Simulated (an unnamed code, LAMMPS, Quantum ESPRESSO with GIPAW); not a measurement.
# P2Si6Ca3Na6O23: 23Na MQMAS, from peak positions to sites

The model is a phosphosilicate glass of 40 atoms, P2Si6Ca3Na6O23, relaxed by DFT; shifts by GIPAW (PBE, against aqueous Na+), field gradients by PAW. The triple-quantum MAS spectrum is simulated at 20 T (225.4 MHz, spin 3/2), sheared, with both axes in ppm so that δ_F1 = δ_iso − (10/17) δ_QIS and the centre of gravity δ_F2 = δ_iso + δ_QIS.

```tsv
ridge	atoms	δ_F1 (ppm)	δ_F2 (ppm)
1	1	23.85	0.55
2	1	18.97	2.76
3	1	18.03	4.59
4	1	17.18	0.15
5	1	10.04	5.18
6	1	-4.41	-7.04
```

Q: What are the isotropic shift and the quadrupolar product behind each ridge?

δ_iso = (17 δ_F1 + 10 δ_F2) / 27 and δ_QIS = (17/27)(δ_F2 − δ_F1) = −25000 (P_Q/ν0)² ppm, with P_Q = |C_Q| (1 + η²/3)^½.

```tsv
ridge	δ_iso (ppm)	P_Q (MHz)	surroundings in the model	mean bond (Å)	bridge angle (°)
1	15.2	5.46	Na[6]	2.524	-
2	13.0	4.55	Na[5]	2.469	-
3	13.1	4.15	Na[6]	2.507	-
4	10.9	4.67	Na[5]	2.516	-
5	8.2	2.49	Na[6]	2.418	-
6	-5.4	1.83	Na[6]	2.635	-
```

The last columns come from the model and can't be read from the spectrum alone. By surroundings the 23Na shifts are Na[5]: 10.9 to 13.0; Na[6]: -5.4 to 15.2 ppm. A cell this small, quenched at 50 K/ps, samples local units but gives no reliable shares of them. Strain and the lack of motion tend to raise the couplings of tetrahedral and modifier sites above measured ones. The response used a single k-point, (¼, ¼, ¼). In tests on three oxide cells of about 25 atoms that left errors of 1 to 3.5 ppm on Si and Al, under 1 ppm on B, Li and H and 5 to 12 ppm on O (r.m.s., against a shifted 2×2×2 mesh); other nuclei were not tested. Spans missed by up to 10 ppm on Si and Al and by tens of ppm on O, so none are given for anions. The reference line of 23Na has a scatter of 2.9 ppm.

Measured cost of this study's runs, whether or not they are used above (PBE, Na6Ca3Si6P2O23, 40 atoms), on shared hosts:

| program | run | k-mesh | cutoff | hardware | wall time |
| --- | --- | --- | --- | --- | --- |
| unnamed code | SCF and fields at the nuclei | 2×2×2 | 420 eV | 4 threads of Arm Neoverse V1 | 29 s |

Each time is that of one step. Some steps read the files of earlier runs, which need not all be listed here.

[Logs are printed without paths, hosts, clocks, repeated set-up lines and the standing remarks that a program may print on its own settings, such as how far it seeks lower states.]

[Hosts, paths, dates, database ids (printed as entryN), source tags and the programs' standing remarks are cut or masked in the printed files.]

[Where a shifted k mesh is named, it is that of the shielding runs; field gradients and relaxations by the unnamed code can have run on the unshifted mesh.]

[This study's Quantum ESPRESSO runs used a patched development version (8.0dev).]
